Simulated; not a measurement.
## Quasiparticle gap of MoSi2N4/MoSi2N4 (MoSi2N4 type bilayer)

How far does one-shot GW move the PBE gap of MoSi2N4/MoSi2N4 (MoSi2N4 type bilayer)?

Main program and level: unnamed code; PBE, then G0W0 on it, plane waves, PAW.

Most raw output is cut from this account.

**1. Starting point**

The cell holds 14 atoms: 2 Mo, 8 N and 4 Si. Cell: a = 2.910 Å, b = 2.910 Å, c = 61.400 Å, α = 90.0°, β = 90.0°, γ = 120.0°. Regions: layer 1 (MoSi2N4), 7 atoms (1 Mo, 4 N and 2 Si); layer 2 (MoSi2N4), 7 atoms (1 Mo, 4 N and 2 Si). Vacuum lies along c.

As a file:

```xyz
14
Lattice="2.9100 0.0000 0.0000 -1.4550 2.5201 0.0000 0.0000 0.0000 61.4000" Properties=species:S:1:pos:R:3
Mo    0.0000    0.0000   25.6500
N     0.0000    1.6801   26.9000
N     0.0000    1.6801   24.4000
Si    0.0000    1.6801   28.6500
Si    0.0000    1.6801   22.6500
N     1.4550    0.8400   29.1500
N     1.4550    0.8400   22.1500
Mo    0.0000    1.6801   35.7500
N     0.0000    0.0000   37.0000
N     0.0000    0.0000   34.5000
Si    0.0000    0.0000   38.7500
Si    0.0000    0.0000   32.7500
N     1.4550    0.8400   39.2500
N     1.4550    0.8400   32.2500
```

The start is a generated structure, not a measured one. At the settings of the band run the largest force is still 0.13 eV/Å. The Coulomb interaction is cut off across the vacuum.

**2. Relaxation**

The structure is relaxed first.

This step: DFT, PBE-D3(BJ), plane waves, PAW; PAW set soft_1.

Contents of input.yaml:

```yaml
crystal:
  lattice:
    - [2.91, 0.0, 0.0]
    - [-1.455, 2.520133925, 0.0]
    - [0.0, 0.0, 61.4]
  atoms:
    - { symbol: Mo, position: [0.0, 0.0, 0.417752443] }
    - { symbol: "N", position: [0.3333333333, 0.6666666667, 0.4381107492] }
    - { symbol: "N", position: [0.3333333333, 0.6666666667, 0.3973941368] }
    - { symbol: Si, position: [0.3333333333, 0.6666666667, 0.4666123779] }
    - { symbol: Si, position: [0.3333333333, 0.6666666667, 0.3688925081] }
    - { symbol: "N", position: [0.6666666667, 0.3333333333, 0.4747557003] }
    - { symbol: "N", position: [0.6666666667, 0.3333333333, 0.3607491857] }
    - { symbol: Mo, position: [0.3333333333, 0.6666666667, 0.582247557] }
    - { symbol: "N", position: [0.0, 0.0, 0.6026058632] }
    - { symbol: "N", position: [0.0, 0.0, 0.5618892508] }
    - { symbol: Si, position: [0.0, 0.0, 0.6311074919] }
    - { symbol: Si, position: [0.0, 0.0, 0.5333876221] }
    - { symbol: "N", position: [0.6666666667, 0.3333333333, 0.6392508143] }
    - { symbol: "N", position: [0.6666666667, 0.3333333333, 0.5252442997] }
  periodic: [true, true, false]
kpoints:
  mp_grid: { grid: [9, 9, 1] }
hamiltonian:
  xc: pbe
  dispersion: d3bj
  pseudopotentials: { kind: paw, paw: { folder: soft_1 } }
scf:
  occupations: { method: fermi_dirac, width: 0.02 }
relax:
  f_tol: 0.01
  max_steps: 100
  cell: {}
```

Run with:

```
dft run input.yaml --threads 8 --pin off --max-ram 17510MiB --backend cpu --events-out ev --progress --plain --runs-dir out
```

Elapsed: 28 s, on 8 threads of Arm Neoverse V2, shared host; peak memory 1.5 GiB.

The steps of the relaxation:

| step | energy less that of the first step (eV) | largest force component (eV/Å) | volume (Å³) |
| --- | --- | --- | --- |
| 1 | 0.0000 | 0.3540 | 450.28 |
| 2 | -0.0482 | 0.2310 | 446.77 |
| 3 | -0.0546 | 0.0718 | 445.31 |
| 4 | -0.0537 | 0.1734 | 445.41 |
| 5 | -0.0554 | 0.0049 | 445.09 |
| 6 | -0.0557 | 0.0153 | 445.04 |
| 7 | -0.0557 | 0.0032 | 445.08 |
| 8* | -0.0532 | 0.0032 | 445.08 |
| 9 | -0.0532 | 0.0008 | 445.05 |
| 10* | -0.0531 | 0.0008 | 445.05 |

Relaxation steps marked * repeat the geometry before them on a plane-wave basis chosen anew for their cell, so energy and pressure can jump there. Relaxation step 4 was tried and not accepted.

The run keeps the 12 symmetry operations that it works with, so distortions that break them were not tested.

| cell as run | before | after | change |
| --- | --- | --- | --- |
| a (Å) | 2.910 | 2.893 | -0.6 % |
| b (Å) | 2.910 | 2.893 | -0.6 % |

The atoms that moved most (Å, along periodic axes as changes of fractional coordinates times the final cell, across vacuum about the mean position):

| atom | dx | dy | dz | length |
| --- | --- | --- | --- | --- |
| Si12 | 0.000 | 0.000 | 0.137 | 0.137 |
| Si4 | 0.000 | 0.000 | -0.137 | 0.137 |
| N6 | 0.000 | 0.000 | -0.129 | 0.129 |
| N14 | 0.000 | 0.000 | 0.129 | 0.129 |
| N10 | 0.000 | 0.000 | 0.126 | 0.126 |
| N2 | 0.000 | 0.000 | -0.126 | 0.126 |
| Mo8 | 0.000 | 0.000 | 0.119 | 0.119 |
| Mo1 | 0.000 | 0.000 | -0.119 | 0.119 |

The relaxed structure:

```xyz
14
Lattice="2.8930 0.0000 0.0000 -1.4465 2.5054 0.0000 0.0000 0.0000 61.4000" Properties=species:S:1:pos:R:3
Mo    0.0000    0.0000   25.5306
N     0.0000    1.6703   26.7735
N     0.0000    1.6703   24.2872
Si    0.0000    1.6703   28.5127
Si    0.0000    1.6703   22.5473
N     1.4465    0.8351   29.0215
N     1.4465    0.8351   22.0362
Mo    0.0000    1.6703   35.8694
N     0.0000    0.0000   37.1128
N     0.0000    0.0000   34.6265
Si    0.0000    0.0000   38.8527
Si    0.0000    0.0000   32.8873
N     1.4465    0.8351   39.3638
N     1.4465    0.8351   32.3785
```

**3. Bands along the symmetry lines**

Levels along a band path and on the mesh show where this functional puts the band edges.

This step: DFT, PBE, plane waves, PAW; PAW set soft_1.

The cell differs from the one that the last finished run ended in (c 61.400 → 57.900 Å).

Contents of input.yaml:

```yaml
crystal:
  lattice:
    - [2.8930289679, 0.0, 0.0]
    - [-1.4465144839, 2.5054365801, 0.0]
    - [0.0, 0.0, 57.9]
  atoms:
    - { symbol: Mo, position: [0.0, 0.0, 0.4107182548] }
    - { symbol: "N", position: [0.3333333333, 0.6666666667, 0.4321850599] }
    - { symbol: "N", position: [0.3333333333, 0.6666666667, 0.3892432908] }
    - { symbol: Si, position: [0.3333333333, 0.6666666667, 0.4622225449] }
    - { symbol: Si, position: [0.3333333333, 0.6666666667, 0.3591929791] }
    - { symbol: "N", position: [0.6666666667, 0.3333333333, 0.4710100508] }
    - { symbol: "N", position: [0.6666666667, 0.3333333333, 0.3503666239] }
    - { symbol: Mo, position: [0.3333333333, 0.6666666667, 0.5892817452] }
    - { symbol: "N", position: [0.0, 0.0, 0.6107567092] }
    - { symbol: "N", position: [0.0, 0.0, 0.5678149401] }
    - { symbol: Si, position: [0.0, 0.0, 0.6408070209] }
    - { symbol: Si, position: [0.0, 0.0, 0.5377774551] }
    - { symbol: "N", position: [0.6666666667, 0.3333333333, 0.6496333761] }
    - { symbol: "N", position: [0.6666666667, 0.3333333333, 0.5289899492] }
  periodic: [true, true, false]
kpoints:
  mp_grid: { grid: [9, 9, 1] }
  band_path:
    path:
      - [0, 0, 0]
      - [0.5, 0, 0]
      - [0.3333333333333, 0.3333333333333, 0]
      - [0, 0, 0]
    npoints: 10
hamiltonian:
  xc: pbe
  pseudopotentials: { kind: paw, paw: { folder: soft_1 } }
scf:
  occupations: { method: fermi_dirac, width: 0.02 }
  n_extra_bands: 8
output:
  eigenvalues: true
  forces: true
  stress: true
  write_density: true
  write_potential: true
  elf: true
  volumetric_format: npy
```

Elapsed: 7.2 s, on 8 threads; peak memory 1.4 GiB; 52 s of CPU time.

Numbers from this step:

```
filled bands                    : 42
gap                             : 1.749 eV
valence top at                  : Γ
conduction bottom at            : K
least direct gap                : 2.091 eV
cell height                     : 57.9 Å
thickness between outer atoms   : 17.33 Å
ionisation potential (top face) : 5.344 eV
electron affinity (top face)    : 3.595 eV
```

Over mesh and path the gap is 1.749 eV, from k = Γ to k = (0.333, 0.333, 0.000). The least direct gap found is 2.091 eV, at k = (0.333, 0.333, 0.000). The program's warnings for this run: xc potential rough in thin density.

Electronic bands along the path, in eV, zero at the top of the highest nominally filled band:

| point | band 39 | band 40 | band 41 | band 42 | band 43 | band 44 | band 45 | band 46 |
| --- | --- | --- | --- | --- | --- | --- | --- | --- |
| Γ | -2.50 | -2.20 | -0.06 | 0.00 | 2.78 | 2.78 | 2.78 | 2.78 |
| halfway | -2.38 | -2.18 | -1.15 | -1.14 | 2.70 | 2.70 | 2.72 | 2.77 |
| M | -2.00 | -1.84 | -1.07 | -1.04 | 2.37 | 2.41 | 2.86 | 2.87 |
| halfway | -2.17 | -2.00 | -0.77 | -0.74 | 2.44 | 2.44 | 3.59 | 3.68 |
| K | -2.32 | -2.14 | -0.37 | -0.34 | 1.75 | 1.75 | 4.06 | 4.06 |
| halfway | -2.37 | -2.28 | -1.32 | -1.32 | 2.69 | 2.74 | 2.95 | 2.95 |
| Γ | -2.50 | -2.20 | -0.06 | 0.00 | 2.78 | 2.78 | 2.78 | 2.78 |

Electrostatic potential energy in the ca plane at fractional y = 0.667, with atoms of N and Si and Mo within 0.2 Å of it. With pseudopotentials it is smooth inside the atoms' cores, unlike the true potential.

Ten even steps from '0' (-55 eV) to '9' (0 eV), each cell a mean:
```
99888899999998766789988888889987668999999999
99888899999998766789988888889987667999999999
98866789999999877889987556789988778999999999
67533479999999888899984101589998889999999999
26345268999999988899971000279998889999999999
26346268999999988999971000279998889999999999
67522378999999888899984001489998889999999999
98766789999999877889987545789988778999999999
```
Columns run along c (16.0 Å, from fractional 0.44 to 0.72 of the cell; values clipped at the 3rd and 97th percentile), rows up along a (2.9 Å). Atoms in or near the plane, at fractional coordinates: Si at (0.46, 0.33), Mo at (0.59, 0.33).

Valence density in the ca plane at fractional y = 0.667, with atoms of N and Si and Mo within 0.2 Å of it. It is the smooth field of the valence electrons, not physical close to the nuclei.

Values in e/Å³, 5 rows by 16 columns, each cell a mean:
```
0.0 0.0 0.0 0.0 0.2 0.6 0.2 0.2 0.9 0.5 0.1 0.3 0.5 0.1 0.1 0.8
0.0 0.0 0.0 0.0 0.1 0.5 0.3 0.4 0.6 0.6 0.3 0.4 0.4 0.1 0.1 0.5
0.0 0.0 0.0 0.0 0.1 0.3 0.6 2.3 0.7 1.5 1.8 0.3 0.3 0.0 0.0 0.1
0.0 0.0 0.0 0.0 0.1 0.2 0.7 2.9 0.8 1.8 2.3 0.3 0.2 0.0 0.0 0.1
0.0 0.0 0.0 0.0 0.1 0.5 0.3 0.8 0.6 0.7 0.6 0.4 0.4 0.0 0.1 0.3
```
Columns run along c (16.0 Å, from fractional 0.26 to 0.54 of the cell), rows up along a (2.9 Å). Atoms in or near the plane, at fractional coordinates: N at (0.43, 0.33), N at (0.39, 0.33), Si at (0.46, 0.33), Si at (0.36, 0.33).

**4. The quasiparticle correction**

G0W0 replaces the xc potential by a self-energy built once from the orbitals of the start. Levels are corrected in the window of bands that the input names, at points of the mesh.

This step: G0W0 on PBE, plane waves, PAW; PAW set soft_1.

input.yaml, as its differences from that of step 3:

```diff
@@ -22,10 +22,3 @@
 kpoints:
-  mp_grid: { grid: [9, 9, 1] }
-  band_path:
-    path:
-      - [0, 0, 0]
-      - [0.5, 0, 0]
-      - [0.3333333333333, 0.3333333333333, 0]
-      - [0, 0, 0]
-    npoints: 10
+  mp_grid: { grid: [6, 6, 1] }
 hamiltonian:
@@ -34,11 +27,9 @@
 scf:
-  occupations: { method: fermi_dirac, width: 0.02 }
-  n_extra_bands: 8
-output:
-  eigenvalues: true
-  forces: true
-  stress: true
-  write_density: true
-  write_potential: true
-  elf: true
-  volumetric_format: npy
+  occupations: { method: fixed }
+  convergence: { dr2_threshold: 1.0e-10 }
+gw:
+  n_empty_bands: 388
+  ecut_chi: 55.0
+  qp_bands: [v4, c4]
+  qp_kpoints: band_edges
+  screening: { model: contour_deformation }
```

Elapsed: 2 min, on 8 threads; peak memory 4.9 GiB.

This step gave:

```
bands summed                                    : 430
plane waves in the screening matrix             : 389
q-points in the mesh                            : 36
G0W0 gap over the corrected points              : 2.524 eV
k of the valence top                            : 0, 0, 0
k of the conduction bottom                      : 0.3333, 0.3333, 0
starting gap on the mesh                        : 1.749 eV
Z at the valence top                            : 0.7615
Z at the conduction bottom                      : 0.7565
least direct G0W0 gap over the corrected points : 2.823 eV
```

Over 6 of 7 irreducible mesh points the G0W0 gap is 2.524 eV, from k = Γ to k = (0.333, 0.333, 0.000). The PBE gap of this run on the mesh is 1.749 eV. The two states that bound the G0W0 gap lie that far apart at the start, so the correction of the gap is 2.524 − 1.749 = +0.775 eV. The start of this run differs from the step before in mesh (9×9×1 and 6×6×1).

Labels follow the order of the start: v1 is the top filled band, c1 the lowest empty one; levels that stay degenerate share a row, the window can cut a multiplet, doubted levels are not marked in this list, bands outside the window were not corrected, and the list may be a part of the corrected levels. The levels before and after the correction (eV, zero at the valence-band top of each column):

|  | conduction bottom | valence top |
| --- | --- | --- |
| Kohn-Sham | 1.75 | 0.00 |
| G0W0 | 2.52 | 0.00 |

|  | level | occupation | energy (eV) |
| --- | --- | --- | --- |
| Kohn-Sham | Γ v3 | 2 | -2.195 |
| Kohn-Sham | Γ v2 | 2 | -0.064 |
| Kohn-Sham | Γ v1 | 2 | 0.000 |
| Kohn-Sham | Γ c1-c3 | 0 | 2.785 |
| Kohn-Sham | (0.333 0.333 0) v3 | 2 | -2.141 |
| Kohn-Sham | (0.333 0.333 0) v2 | 2 | -0.365 |
| Kohn-Sham | (0.333 0.333 0) v1 | 2 | -0.340 |
| Kohn-Sham | (0.333 0.333 0) c1-c2 | 0 | 1.749 |
| Kohn-Sham | (0.333 0.333 0) c3 | 0 | 4.064 |
| G0W0 | Γ v3 | 2 | -2.659 |
| G0W0 | Γ v2 | 2 | -0.080 |
| G0W0 | Γ v1 | 2 | 0.000 |
| G0W0 | Γ c1-c3 | 0 | 3.634 |
| G0W0 | (0.333 0.333 0) v3 | 2 | -2.762 |
| G0W0 | (0.333 0.333 0) v2 | 2 | -0.326 |
| G0W0 | (0.333 0.333 0) v1 | 2 | -0.300 |
| G0W0 | (0.333 0.333 0) c1-c2 | 0 | 2.524 |
| G0W0 | (0.333 0.333 0) c3 | 0 | 4.887 |

The parts of the quasiparticle energy for the two states that bound the G0W0 gap, in eV on the run's own scale (QP = start + Σx + Σc − Vxc, with Σc at the quasiparticle energy):

| edge | k | band | start | Σx | Σc | Vxc | Z | QP |
| --- | --- | --- | --- | --- | --- | --- | --- | --- |
| valence top | Γ | 42 | −5.347 | −21.104 | 1.441 | −19.984 | 0.761 | −5.026 |
| conduction bottom | (0.333, 0.333, 0.000) | 43 | −3.598 | −17.228 | −3.241 | −21.565 | 0.756 | −2.502 |

**5. Spin-orbit coupling in PBE**

This run has two-component orbitals with spin-orbit coupling.

This step: DFT, PBE with spin-orbit coupling, plane waves, PAW; PAW set soft_1.

input.yaml, as its differences from that of step 4:

```diff
@@ -22,14 +22,18 @@
 kpoints:
-  mp_grid: { grid: [6, 6, 1] }
+  mp_grid: { grid: [9, 9, 1] }
+  band_path:
+    path: [[0.0, 0.0, 0.0], [0.5, 0.0, 0.0], [0.3333333333, 0.3333333333, 0.0]]
+    npoints: 1
 hamiltonian:
   xc: pbe
-  pseudopotentials: { kind: paw, paw: { folder: soft_1 } }
+  pseudopotentials: { kind: paw_fr, paw: { folder: soft_1 } }
 scf:
   occupations: { method: fixed }
-  convergence: { dr2_threshold: 1.0e-10 }
-gw:
-  n_empty_bands: 388
-  ecut_chi: 55.0
-  qp_bands: [v4, c4]
-  qp_kpoints: band_edges
-  screening: { model: contour_deformation }
+  n_extra_bands: 16
+magnetization:
+  noncollinear: true
+  spin_orbit: true
+output:
+  eigenvalues: true
+  forces: true
+  stress: true
```

The job ended after 35 s (8 threads; peak memory 4.8 GiB; 4.5 min of CPU time).

This step gave:

* gap: 1.746 eV
* valence top at: Γ
* conduction bottom at: K
* least direct gap: 2.034 eV
* cell height: 57.9 Å
* thickness between outer atoms: 17.33 Å
* ionisation potential (top face): 5.344 eV
* electron affinity (top face): 3.598 eV

Over mesh and listed points the gap is 1.746 eV, from k = Γ to k = (0.333, 0.333, 0.000). The least direct gap found is 2.034 eV, at k = (0.333, 0.333, 0.000). PBE+SOC against PBE: 1.746 − 1.749 = −0.003 eV, with the same mesh, set of files (read in its fully relativistic form for the spin-orbit run) and cutoff, and both edges at the same k points. The spin-orbit run sees mesh and listed points alone, so its gap is an upper bound: the coupling can move an edge off these points, and the change over the zone, its sign included where it is small, is not known.

**6. The runs together**

Each gap is the least one over the points named; times are wall times on shared hosts, not benchmarks. A G0W0 time includes the run's own self-consistent start. Runs with listed points see these and the mesh alone, so an edge that moves elsewhere is missed. Rows marked * are further runs, not shown as steps, whose inputs differ from the G0W0 step on the same start in the columns given; solver thresholds can differ too.

| level | mesh | files, cutoff | bands summed, screening | points | gap (eV) | valence top | conduction bottom | least direct gap (eV) | time |
| --- | --- | --- | --- | --- | --- | --- | --- | --- | --- |
| PBE | 9×9×1 | soft_1 PAW, 420 eV | - | mesh and path | 1.749 | Γ | (0.333, 0.333, 0.000) | 2.091 | 7.2 s |
| PBE+SOC | 9×9×1 | soft_1 PAW, 420 eV | - | mesh and listed points | 1.746 | Γ | (0.333, 0.333, 0.000) | 2.034 | 35 s |
| G0W0@PBE* | 6×6×1 | soft_1 PAW, 420 eV | 198, 30 eV | 6 of 7 irreducible mesh points | 2.584 | Γ | (0.333, 0.333, 0.000) | 2.846 | 42 s |
| G0W0@PBE | 6×6×1 | soft_1 PAW, 420 eV | 430, 55 eV | 6 of 7 irreducible mesh points | 2.524 | Γ | (0.333, 0.333, 0.000) | 2.823 | 2 min |

**7. Outcome**

```
PBE gap over mesh and path                       : 1.749 eV, from k = Γ to k = (0.333, 0.333, 0.000)
G0W0@PBE gap over 6 of 7 irreducible mesh points : 2.524 eV, from k = Γ to k = (0.333, 0.333, 0.000)
PBE+SOC gap over mesh and listed points          : 1.746 eV
GW settings                                      : 6×6×1 mesh, 388 empty bands, screening to 55 eV, PAW set soft_1 files
known limits                                     : finite bands, screening cutoff and k mesh; no spin-orbit coupling in G0W0; screening cutoff under 40 eV in some runs
```

**Reading.** Over 6 of 7 irreducible mesh points the G0W0 gap is 2.524 eV, from k = Γ to k = (0.333, 0.333, 0.000). The PBE gap of this run on the mesh is 1.749 eV. The two states that bound the G0W0 gap lie that far apart at the start, so the correction of the gap is 2.524 − 1.749 = +0.775 eV. The valence state moves by −5.026 − (−5.347) = +0.321 eV and the conduction state by −2.502 − (−3.598) = +1.096 eV, on the run's own scale; with 198 bands the edge states move by +0.663 and +1.499 eV, so the split between the edges depends on the bands and cutoff. Both edges that PBE shows over mesh and path lie at k points where levels were corrected. Levels at other points were not corrected, so a lower G0W0 gap elsewhere in the zone is not ruled out. From 198 bands and 30 eV to 430 bands and 55 eV the gap moves by 2.524 − 2.584 = −0.060 eV; bands and screening cutoff rise together, so their parts are not told apart. Two runs can't test a law of convergence, so the limit is not known. PBE+SOC against PBE: 1.746 − 1.749 = −0.003 eV, with the same mesh, set of files (read in its fully relativistic form for the spin-orbit run) and cutoff, and both edges at the same k points. The spin-orbit run sees mesh and listed points alone, so its gap is an upper bound: the coupling can move an edge off these points, and the change over the zone, its sign included where it is small, is not known. What spin-orbit coupling does to the G0W0 levels was not computed, so no sum with the G0W0 gap is formed. The G0W0 runs are scalar-relativistic. No pair of G0W0 runs that differ in the mesh alone is shown (6×6×1 is a supercell whose nearest images lie 17 Å apart), so the error from the mesh is not known here. G0W0 is shown with one set of atomic data (soft_1 PAW), so the error from the files is not known here. A screening cutoff under 40 eV is crude: G0W0@PBE with 198 bands at 30 eV.

[Paths, hosts, dates, memory and timing lines, banners, echoed tables and standing remarks are left out of the program output.]

[Logs are printed without paths, hosts, clocks, repeated set-up lines and the standing remarks that a program may print on its own settings, such as how far it seeks lower states.]

[Runs of the session that timed out or met a known fault of the program may be left out.]

[Cells called generated may have been cut or substituted from an entry of the Crystallography Open Database or the Materials Project.]

[Hosts, paths, dates, database ids (printed as entryN), source tags and the programs' standing remarks are cut or masked in the printed files.]
